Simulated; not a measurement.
# What other settings do to the phonons of KF (model cell, started as wurtzite)

Which inputs matter for the phonons of KF (model cell, started as wurtzite), and which break the run?

Program: an electronic-structure code. Level of theory: DFT r2SCAN, scalar-relativistic, plane waves, PAW; PAW set soft_1. Results are calculated unless marked as measured.

The structure was built from a prototype and need not be the compound's stable phase.

## Step 1: Starting point

Symmetry: P6_3/mmc, No. 194, hexagonal system. The conventional cell has a = 4.486 Å, b = 4.486 Å, c = 5.275 Å, α = 90.00°, β = 90.00°, γ = 120.00°. Nearest to K lie 5 F at 2.59 to 2.64 Å. Nearest to F lie 5 K at 2.59 to 2.64 Å. Farther neighbours and most contacts between anions are not listed.

## Step 2: Zone-centre response

The cell comes from relaxations at this level that are not shown. The zone centre comes first: it holds the modes that light can see, as far as symmetry allows. The response to a homogeneous field gives the Born charges and the dielectric tensor.

Contents of input.yaml:

```yaml
crystal:
  lattice:
    - [4.4855025974, -3.1127e-06, 0.0]
    - [-2.242748603, 3.8845607544, 0.0]
    - [0.0, 0.0, 5.2753189452]
  atoms:
    - { symbol: K, position: [0.3333333333, 0.6666666667, -0.0624943822] }
    - { symbol: K, position: [0.6666666667, 0.3333333333, 0.4375056178] }
    - { symbol: F, position: [0.3333333333, 0.6666666667, 0.4374943822] }
    - { symbol: F, position: [0.6666666667, 0.3333333333, 0.9374943822] }
kpoints:
  mp_grid: { grid: [6, 6, 4] }
hamiltonian:
  xc: r2scan
  pseudopotentials: { kind: paw, paw: { folder: soft_1 } }
scf:
  occupations: { method: fixed }
output:
  eigenvalues: true
phonons:
  method: dfpt
  dielectric: true
  rigid_motions: translations
```

Command:

```
$ dft run input.yaml --threads 4 --pin off --max-ram 10240MiB --backend cpu --events-out ev --progress --plain --runs-dir out
```

Numbers of over 12 decimals in the logs are rounded to 6 here.

Log:

```text
Warning: the atoms were moved onto the symmetric positions of the space group found under crystal.symmetry.tolerance 1.0e-5 (fractional; no operation is sought that the atoms, as they stand in a round, miss by more than twice it, and no atom is moved by as much as it), and the run uses the moved positions. Before a round's move an operation carried an atom to 5.93e-5 Å from where it should land, the largest such dist [...]
Engine: dft, aarch64-unknown-linux-gnu
Pseudopotentials: kind: paw
Pseudopotential: K, paw, valence charge 9, recommended cutoff 500 eV (meta_gga), soft_1/K.paw
Pseudopotential: F, paw, valence charge 7, recommended cutoff 500 eV (meta_gga), soft_1/F.paw
Functional definition: r2SCAN
  parameter k0 = 0.174
  parameter k1 = 0.065
  parameter a1 = 4.9479
  exchange = r2scan_x(k0 = k0, k1 = k1, a1 = a1)
  correlation = r2scan_c
Crystal: 4 atoms, lattice volume = 91.918 Å³
Basis set: ecut = 500 eV, 2305 PW (Γ), exchange–correlation on 324×324×360 points (729 copies of the dense FFT grid, shifted against one another)
Bands: 20, of which v1, the nominal top of the filled ones, is band 16 counted from 1 (15 counted from 0)
Symmetry: 24 space group operations
k-points: 47 of 144 (irreducible under 2 space group operations, time reversal used)
Non-local potential: K, projectors of the file, l = 0: 3, l = 1: 2, l = 2: 2
Non-local potential: F, projectors of the file, l = 0: 2, l = 1: 2, l = 2: 1
PAW form: soft (Blöchl's): semilocal exchange-correlation on the pseudo side does not see the compensation charge
PAW frozen core: K, regenerated for the run's functional (the file was generated under x = pbe(κ = 0.804, μ = 0.219515), c = pbe(β = 0.066725))
PAW frozen core: F, regenerated for the run's functional (the file was generated under x = pbe(κ = 0.804, μ = 0.219515), c = pbe(β = 0.066725))
PAW one-centre angular grid: K, 302 points (default); XC on 160 Gauss nodes
PAW one-centre angular grid: F, 302 points (default); XC on 160 Gauss nodes
Initial density: superposition of atomic densities (chi_scale 0.1, normalization cell, long waves kept (reshape's long-wave potential 0.00 eV rms))
Initial wavefunctions: pseudopotential atomic-orbital guess
Functional: x = r2scan, c = r2scan; τ floored in thin density (d = 2e-4 eV/Å³)
SCF iter   1: F=—  HF=-4715.019486 eV  |F-HF|=—  |Δ(HF+E_count)|=         —  Δρ=1.51e-1  dr2=1.79e1  dr2_τ=3.87e-1  ethr=3.10e-3  ⟨swp⟩=4.2  Hψ=4188  notcnv=0  defer=63
preconditioner: auto → Resta (q_TF=auto, 2.288 Å⁻¹)  ε∞=2.7  [insulator: Δε(μ)=2.546 eV  Ē_g=15.856 eV  n_scr=20 (ndim 8)  ℏωp=20.5 eV  f_vac=0.000  ε∞_Penn≈2.7]
SCF iter   2: F=—  HF=-4710.639168 eV  |F-HF|=—  |Δ(HF+E_count)|=    4.38e0  Δρ=6.28e-2  dr2=2.37e0  dr2_τ=4.02e-1  ethr=3.10e-3  ⟨swp⟩=3.9  Hψ=2739  notcnv=0  defer=88
SCF iter   3: F=—  HF=-4710.129644 eV  |F-HF|=—  |Δ(HF+E_count)|=   5.10e-1  Δρ=1.72e-2  dr2=4.04e-1  dr2_τ=1.36e-2  ethr=3.10e-3  ⟨swp⟩=2.0  Hψ=1707  notcnv=0  defer=79
SCF iter   4: F=—  HF=-4710.130390 eV  |F-HF|=—  |Δ(HF+E_count)|=   7.45e-4  Δρ=5.07e-3  dr2=2.96e-2  dr2_τ=1.90e-3  ethr=1.26e-3  ⟨swp⟩=2.9  Hψ=1845  notcnv=0  defer=88
SCF iter   5: F=—  HF=-4710.143738 eV  |F-HF|=—  |Δ(HF+E_count)|=   1.33e-2  Δρ=1.51e-3  dr2=2.38e-3  dr2_τ=1.63e-4  ethr=9.25e-5  ⟨swp⟩=3.0  Hψ=1783  notcnv=0  defer=94
SCF iter   6: F=—  HF=-4710.144951 eV  |F-HF|=—  |Δ(HF+E_count)|=   1.21e-3  Δρ=2.12e-4  dr2=9.72e-5  dr2_τ=2.47e-6  ethr=7.44e-6  ⟨swp⟩=3.3  Hψ=1422  notcnv=0  defer=94
SCF iter   7: F=—  HF=-4710.145143 eV  |F-HF|=—  |Δ(HF+E_count)|=   1.92e-4  Δρ=3.70e-5  dr2=1.41e-6  dr2_τ=1.09e-7  ethr=3.04e-7  ⟨swp⟩=3.3  Hψ=1698  notcnv=0  defer=92
SCF iter   8: F=—  HF=-4710.145146 eV  |F-HF|=—  |Δ(HF+E_count)|=   3.06e-6  Δρ=1.35e-5  dr2=1.33e-7  dr2_τ=6.41e-9  ethr=4.42e-9  ⟨swp⟩=2.0  Hψ=1721  notcnv=0  defer=44
SCF iter   9: F=—  HF=-4710.145146 eV  |F-HF|=—  |Δ(HF+E_count)|=   9.52e-9  Δρ=2.43e-6  dr2=5.95e-9  dr2_τ=2.19e-10  ethr=4.15e-10  ⟨swp⟩=2.0  Hψ=1222  notcnv=0  defer=44
SCF iter  10: F=-4710.145146 eV  HF=-4710.145146 eV  |F-HF|=1.00e-11  |Δ(HF+E_count)|=  7.80e-10  Δρ=2.05e-7  dr2=3.35e-11  dr2_τ=9.53e-12  ethr=1.00e-12  ⟨swp⟩=8.4  Hψ=7195  notcnv=0
SCF 1 converged in 10 iterations: F = -4710.145146 eV  dr2 = 3.35e-11
  greatest PAW one-centre occupation: 0.989 electrons in one spin orbital (limit 2), on the K atom at site 1 (counted from 0), in its partial waves of l = 0
DFPT response loops at Γ: preconditioner auto → none (the input reference at scf.mixing.eps_inf says where Resta's filter doesn't serve); β = 0.50; Broyden in place of MSR1
SCF converged after 10 iterations
Free energy (F): -4710.145146 eV
Harris-Foulkes:  -4710.145146 eV  (|F-HF|=1.00e-11)
Internal energy: -4710.145146 eV  (E = F + TS)
E sigma→0 (E₀):  -4710.145146 eV
Fermi energy:    -0.310811 eV
--- Per-component energies (eV) ---
  E_band       = -318.586156
  E_kinetic    = 910.870401
  E_local      = -2625.788323  (includes V_loc(G=0)·N_el)
  E_nonlocal   = 198.227326
  E_hartree    = 982.169111
  E_xc         = -423.953853
  E_vxc        = -602.699006  (∫ρ·V_xc dr)
  E_paw        = -1990.634100  (= ΣΔE_a)
  E_vpaw       = -203.305418  (= ΣTr[D̂ρ^β])
  E_aug_tail   = 0.000576  (compensation charges beyond the density's cutoff)
  E_vtau       = 39.769867  (kinetic-family band-sum trace: ∫τ·v_τ [+ j·A + Jᵃ·Aᵃ] dr)
  E_ewald      = -1760.581129
  E_core_change = -0.455154  (= ΣΔE_core)
  E_smearing   = -0.000000  (= −TS)
  E_closure    = 0.000000  (closes the sum)
  Σ components = -4710.145146   (vs F -4710.145146, Δ=0.00e0)
--- Band table (eV; the first three rows and the last of 47) ---
  k-point 0: bands = [... 12 lower, -0.6044, -0.6044, -0.4530, -0.3108, 5.6525, 10.4321, 10.9705, 10.9705]
  k-point 1: bands = [... 12 lower, -0.6214, -0.6192, -0.6192, -0.5485, 6.1147, 8.9035, 11.0433, 11.0433]
  k-point 2: bands = [... 12 lower, -0.6370, -0.6370, -0.6370, -0.6370, 7.2774, 7.2774, 11.4236, 11.4236]
  k-point 46: bands = [... 12 lower, -0.5561, -0.5300, -0.4978, -0.4353, 7.5896, 8.7536, 10.2636, 10.8929]
--- Phonons (Γ-DFPT): 4 representative perturbations + reference, on 47 of 144 k-points (Σ response iterations 24) ---
  k mesh reduced under 2 symmetry operations, with k and −k counted as one. Each operation leaves every solved perturbation unchanged. A smaller set is not considered because the functional reads the kinetic-energy density
  ASR residual: 2.706e-4 → 0.000e0 eV/Å²; symmetrization residual: 8.360e-5 eV/Å²
  ASR residual per site (eV/Å²): 2.71e-4 2.71e-4 1.88e-4 1.88e-4
  Γ frequencies (cm⁻¹): 0.00 0.00 0.00 87.34 87.34 153.36 202.19 212.77 212.77 214.73 214.73 217.65
  ε∞ (high-frequency dielectric tensor):
        1.743914    -0.000000     0.000000
       -0.000000     1.743914     0.000000
        0.000000     0.000000     1.777715
  ε⁰ (static dielectric tensor: ions relaxed, cell fixed):
        3.788833    -0.000000    -0.000000
       -0.000000     3.788833     0.000000
       -0.000000     0.000000     4.489575
  ε⁰ − ε∞ (ionic part):
        2.044919    -0.000000    -0.000000
       -0.000000     2.044919     0.000000
       -0.000000     0.000000     2.711860
  softest optical mode at Γ: 87.34 cm⁻¹; the repairs (sum rule, projections) moved no ω² at Γ by more than (4.13 cm⁻¹)²
  Born effective charges Z* (e; rows j = field, columns β = displacement):
    site 0:
         1.06112   -0.00000    0.00000
        -0.00000    1.06112    0.00000
         0.00000    0.00000    1.15059
    site 1:
         1.06112   -0.00000    0.00000
        -0.00000    1.06112    0.00000
         0.00000    0.00000    1.15059
    site 2:
        -1.06112    0.00000    0.00000
         0.00000   -1.06112    0.00000
         0.00000    0.00000   -1.15059
    site 3:
        -1.06112    0.00000    0.00000
         0.00000   -1.06112    0.00000
         0.00000    0.00000   -1.15059
  Z* charge neutrality: 4.161e-5 e pre-enforcement
  k-mesh period / interband length: 21.1 Å / 0.90 Å = 23.47 at k = (0.0000, 0.0000, 0.0000), direct gap 5.963 eV — 14 or more, which is no proof of convergence
  optical modes at Γ without the LO–TO term, one row a degenerate level:
      ω (cm⁻¹)  modes    IR ((D/Å)²/amu)
         87.34      2             0.0000
        153.36      1             0.0000
        202.19      1             4.7776
        212.77      2             0.0000
        214.73      2             8.1270
        217.65      1             0.0000
  optical modes at Γ + LO–TO along q̂ = [1.0000, 0.0000, 0.0000]:
      ω (cm⁻¹)  modes    IR ((D/Å)²/amu)
         87.34      2             0.0000
        153.36      1             0.0000
        202.19      1             4.7776
        212.77      2             0.0000
        214.73      1             4.0635
        217.65      1             0.0000
        316.51      1             4.0635
  optical modes at Γ + LO–TO along q̂ = [0.0000, 1.0000, 0.0000]:
      ω (cm⁻¹)  modes    IR ((D/Å)²/amu)
         87.34      2             0.0000
        153.36      1             0.0000
        202.19      1             4.7776
        212.77      2             0.0000
        214.73      1             4.0635
        217.65      1             0.0000
        316.51      1             4.0635
  optical modes at Γ + LO–TO along q̂ = [0.0000, 0.0000, 1.0000]:
      ω (cm⁻¹)  modes    IR ((D/Å)²/amu)
         87.34      2             0.0000
        153.36      1             0.0000
        212.77      2             0.0000
        214.73      2             8.1270
        217.65      1             0.0000
        321.31      1             4.7776
```

Wall time 1.7 min (4 threads of Arm Neoverse V1, shared host); peak memory 8 GiB.

The column dr2 measures how far the density is from self-consistency, as an energy; F and HF (Harris–Foulkes) agree once it is small.

A gap read on the k-mesh alone can miss the band edges.

This step gave:

```yaml
gap_on_the_k_mesh: 5.963 eV
volume_per_atom: 22.98 Å³
sum_rule_residual_before_enforcement: 2.71e-4 eV/Å²
miss_of_the_charge_sum_rule: 4.16e-5 e
point_group: 6/mmm
highest_optical_mode_at_the_zone_centre_no_lo_to_term: 217.7 cm⁻¹
lowest_optical_zone_centre_mode: 87.34 cm⁻¹
mean_high_frequency_dielectric_constant: 1.755
largest_born_charge_third_of_the_trace: 1.091 e
mean_static_dielectric_constant: 4.022
top_of_the_zone_centre_spectrum_with_the_field: 321.3 cm⁻¹
```

Without the LO-TO term. Patterns of degenerate modes are one choice out of their space. Modes at Γ, with each element's share of the kinetic energy:

| mode | frequency (cm⁻¹) | symmetry | K % | F % |
| --- | --- | --- | --- | --- |
| 1 | 0.0 | acoustic | 67 | 33 |
| 2 | 0.0 | acoustic | 67 | 33 |
| 3 | 0.0 | acoustic | 67 | 33 |
| 4 | 87.3 | E2g | 68 | 32 |
| 5 | 87.3 | E2g | 68 | 32 |
| 6 | 153.4 | B1g | 74 | 26 |
| 7 | 202.2 | A2u | 33 | 67 |
| 8 | 212.8 | E2g | 32 | 68 |
| 9 | 212.8 | E2g | 32 | 68 |
| 10 | 214.7 | E1u | 33 | 67 |
| 11 | 214.7 | E1u | 33 | 67 |
| 12 | 217.7 | B1g | 26 | 74 |

Displacements in mode 4 (87.3 cm⁻¹), the largest set to 1:
```
K1   0.00 -1.00  0.00
K2   0.00  1.00  0.00
F3   0.00  0.98  0.00
F4   0.00 -0.98  0.00
```

Displacements in mode 6 (153.4 cm⁻¹), the largest set to 1:
```
K1   0.00  0.00  1.00
K2   0.00  0.00 -1.00
F3   0.00  0.00  0.86
F4   0.00  0.00 -0.86
```

Before it was imposed, the acoustic sum rule was missed by 2.7e-4 eV/Å² and the charge sum rule by 4.2e-5 e. Small misses are needed for a sound result but don't prove that mesh and cutoff are converged. The lowest optical mode is real, 87.3 cm⁻¹.

## Step 3: Phonons on a q mesh

Stability and thermal properties need the whole zone. Linear response on a 3×3×2 q mesh gives force constants as far as a supercell of that size would, and the tensors from the zone-centre run are typed in so that the long-range dipole term is interpolated apart.

input.yaml, the sections that differ from step 2:

```yaml
phonons:
  method: dfpt
  qmesh: [3, 3, 2]
  temperatures: { t_max: 1000, t_step: 50 }
  qpath:
    path:
      - [[0.0, 0.0, 0.0], [0.5, 0.0, 0.0], [0.33333333, 0.33333333, 0.0], [0.0, 0.0, 0.0], [0.0, 0.0, 0.5], [0.5, 0.0, 0.5], [0.33333333, 0.33333333, 0.5], [0.0, 0.0, 0.5]]
      - [[0.5, 0.0, 0.5], [0.5, 0.0, 0.0]]
      - [[0.33333333, 0.33333333, 0.5], [0.33333333, 0.33333333, 0.0]]
    npoints: 10
  non_analytic_term:
    high_frequency_dielectric_tensor: [[1.7439, 0.0, 0.0], [0.0, 1.7439, 0.0], [0.0, 0.0, 1.7777]]
    born_effective_charges:
      - { species: K, tensor: [[1.0611, 0.0, 0.0], [0.0, 1.0611, 0.0], [0.0, 0.0, 1.1506]] }
      - { species: K, tensor: [[1.0611, 0.0, 0.0], [0.0, 1.0611, 0.0], [0.0, 0.0, 1.1506]] }
      - { species: F, tensor: [[-1.0611, 0.0, 0.0], [0.0, -1.0611, 0.0], [0.0, 0.0, -1.1506]] }
      - { species: F, tensor: [[-1.0611, 0.0, 0.0], [0.0, -1.0611, 0.0], [0.0, 0.0, -1.1506]] }
    source: "zone-centre run at this cell"
# crystal, kpoints, hamiltonian, scf, output: as in step 2
```

Log:

```text
[...]
Warning: phonons: the dynamical matrix that this run interpolates holds no multipole term above the dipole-dipole one, and a site of this crystal is no centre of inversion, so its interpolated transverse optical and acoustic branches and sound speeds can stay off near Gamma, and the density of states and the thermodynamics with them. What a run solves at a wave vector of phonons.qpoints, Gamma apart, where the deck admits one, is free of this, and under fd what a larger phonons.supercell samples
[...]
Crystal: 4 atoms, lattice volume = 91.918 Å³
Basis set: ecut = 500 eV, 2305 PW (Γ), exchange–correlation on 324×324×360 points (729 copies of the dense FFT grid, shifted against one another)
Bands: 20, of which v1, the nominal top of the filled ones, is band 16 counted from 1 (15 counted from 0)
Symmetry: 24 space group operations
k-points: 47 of 144 (irreducible under 2 space group operations, time reversal used)
[...]
SCF iter   1: F=—  HF=-4715.019486 eV  |F-HF|=—  |Δ(HF+E_count)|=         —  Δρ=1.51e-1  dr2=1.79e1  dr2_τ=3.87e-1  ethr=3.10e-3  ⟨swp⟩=4.2  Hψ=4188  notcnv=0  defer=63
[...]
SCF iter  11: F=-4710.145146 eV  HF=-4710.145146 eV  |F-HF|=1.82e-12  |Δ(HF+E_count)|=  1.82e-11  Δρ=2.96e-8  dr2=5.69e-13  dr2_τ=1.71e-13  ethr=1.00e-12  ⟨swp⟩=8.4  Hψ=5673  notcnv=0
SCF 1 converged in 11 iterations: F = -4710.145146 eV  dr2 = 5.69e-13
[...]
NSCF: frozen V_eff on 21 k-points
[...]
SCF converged after 11 iterations
Free energy (F): -4710.145146 eV
[...]
Internal energy: -4710.145146 eV  (E = F + TS)
E sigma→0 (E₀):  -4710.145146 eV
Fermi energy:    -0.310812 eV
[...]
--- Band table (eV; the first three rows and the last of 47) ---
  k-point 0: bands = [... 12 lower, -0.6044, -0.6044, -0.4530, -0.3108, 5.6525, 10.4321, 10.9705, 10.9705]
  k-point 1: bands = [... 12 lower, -0.6214, -0.6192, -0.6192, -0.5485, 6.1147, 8.9035, 11.0433, 11.0433]
  k-point 2: bands = [... 12 lower, -0.6370, -0.6370, -0.6370, -0.6370, 7.2774, 7.2774, 11.4236, 11.4236]
  k-point 46: bands = [... 12 lower, -0.5561, -0.5300, -0.4978, -0.4353, 7.5896, 8.7536, 10.2636, 10.8928]
[...]
ASR residual: 2.074e-4 → 0.000e0 eV/Å²; symmetrization residual: 8.359e-5 eV/Å²
  ASR residual per site (eV/Å²): 2.07e-4 2.07e-4 1.70e-4 1.70e-4
[...]
--- Phonons (arbitrary-q DFPT): 6 irreducible q on the 3×3×2 mesh ---
  q = [0.0000, 0.0000, 0.0000] (star 1, of the zone-centre solve; hermiticity 5.13e-5, symmetrization 2.03e-5): -0.00 -0.00 0.00 87.34 87.34 153.36 202.19 212.77 212.77 214.73 214.73 217.65
  q = [0.0000, 0.0000, -0.5000] (star 1, 4 solved perturbations in 162 linear systems a pass and spin channel, the states on 60 of 144 k-point pairs; hermiticity 5.00e-6, symmetrization 8.32e-9): 62.52 62.52 62.52 62.52 152.56 152.56 214.06 214.06 214.06 214.06 261.97 261.97
[...]
sum rule: each row above includes the acoustic sum rule's correction from the zone centre's row sums; it moved no ω² by more than (1.56 cm⁻¹)²
  mesh force constants: q→R imaginary residual 0.00e0; ASR residual 2.074e-4 → 0.000e0 eV/Å²; symmetrization residual 2.665e-15 eV/Å²
  interpolated dispersion: 94 rows × 12 modes
  density of states and harmonic sums: on the 18×18×12 q-mesh, interpolated from the force constants of a 3×3×2 supercell (with the dipole–dipole term of supplied tensors)
  largest difference from the sums on the solved wave vectors: F 3.10e-2 eV, S 4.54e-5 and C_V 1.42e-5 eV/K
  zero-point energy: 0.122903 eV/cell   skipped modes (ω ≤ 0): 3   left out of the sums: 6.43e-5 of the cell's modes: C_V's classical limit lies that fraction below 3 k_B per atom; for a crystal, a wire or a layer, F and S can be off by more, and a phonons.interpolated_qmesh denser along its periods is the remedy for the sampling
```

Elapsed: 14 min, on 4 threads; peak memory 8.5 GiB.

Numbers from this step:

```
sum-rule residual before enforcement                    : 2.07e-4 eV/Å²
lowest frequency on the path                            : 0 cm⁻¹
highest frequency on the path or at a solved wavevector : 321.3 cm⁻¹
mean frequency                                          : 165.2 cm⁻¹
Debye temperature (second moment)                       : 330 K
logarithmic mean frequency                              : 148.8 cm⁻¹
lowest mode on the q mesh (acoustic modes at Γ apart)   : 23.94 cm⁻¹
zero-point energy per atom                              : 30.73 meV
heat capacity at 300 K                                  : 23.51 J/(mol atoms K)
vibrational entropy at 300 K                            : 34.1 J/(mol atoms K)
```

Frequencies (cm⁻¹) solved at each irreducible wavevector; negative means imaginary. Frequencies by wavevector, by row:

| q in reciprocal lattice units | star | mode 1 | mode 2 | mode 3 | mode 4 | mode 10 | mode 11 | mode 12 |
| --- | --- | --- | --- | --- | --- | --- | --- | --- |
| 0 0 0 | 1 | 0 | 0 | 0 | 87.3 | 214.7 | 214.7 | 217.7 |
| 0 0 -0.5 | 1 | 62.5 | 62.5 | 62.5 | 62.5 | 214.1 | 262 | 262 |
| 0 0.3333 0 | 6 | 23.9 | 61.5 | 107.6 | 108.5 | 211.9 | 214.4 | 277.8 |
| 0 0.3333 -0.5 | 6 | 78.7 | 78.7 | 114.6 | 114.6 | 209.4 | 261.5 | 261.5 |
| 0.3333 0.3333 0 | 2 | 60.1 | 97.4 | 97.4 | 147.4 | 213.7 | 223.3 | 223.3 |
| 0.3333 0.3333 -0.5 | 2 | 117 | 117 | 121.7 | 121.7 | 207.8 | 244.2 | 244.2 |

Symmetry leaves 6 wavevectors to solve. The lowest mode among them, the acoustic zeros apart, lies at q = (0, 0.333, 0) and is real, 23.9 cm⁻¹.

## Step 4: Test: Anderson mixing at beta 1.5

The change under test: Anderson mixing at beta 1.5. Strong mixing can keep the SCF from settling. Against the base run the input also has no typed dielectric and Born tensors, no q mesh and a cap on SCF iterations.

This step: DFT r2SCAN, scalar-relativistic, plane waves, PAW.

input.yaml, the sections that differ from step 3:

```yaml
scf:
  occupations: { method: fixed }
  max_iter: 80
  mixing: { algorithm: anderson, beta: 1.5, ndim: 1, preconditioner: none }
phonons:
  method: dfpt
# crystal, kpoints, hamiltonian, output: as in step 3
```

Log:

```text
Error: invalid value for `scf.mixing.beta`: must be finite and in (0, 1]; got 1.5
```

Wall time 0.03 s (4 threads); peak memory 0.032 GiB.

The input was rejected at the start.

The program's message: “Error: invalid value for `scf.mixing.beta`: must be finite and in (0, 1]; got 1.5”

The fault put into the input: mixing far too strong.

[end of part 1 of 2]

[Logs are printed without paths, hosts, clocks, repeated set-up lines and the standing remarks that a program may print on its own settings, such as how far it seeks lower states.]

[Hosts, paths, dates, database ids (printed as entryN), source tags and the programs' standing remarks are cut or masked in the printed files.]
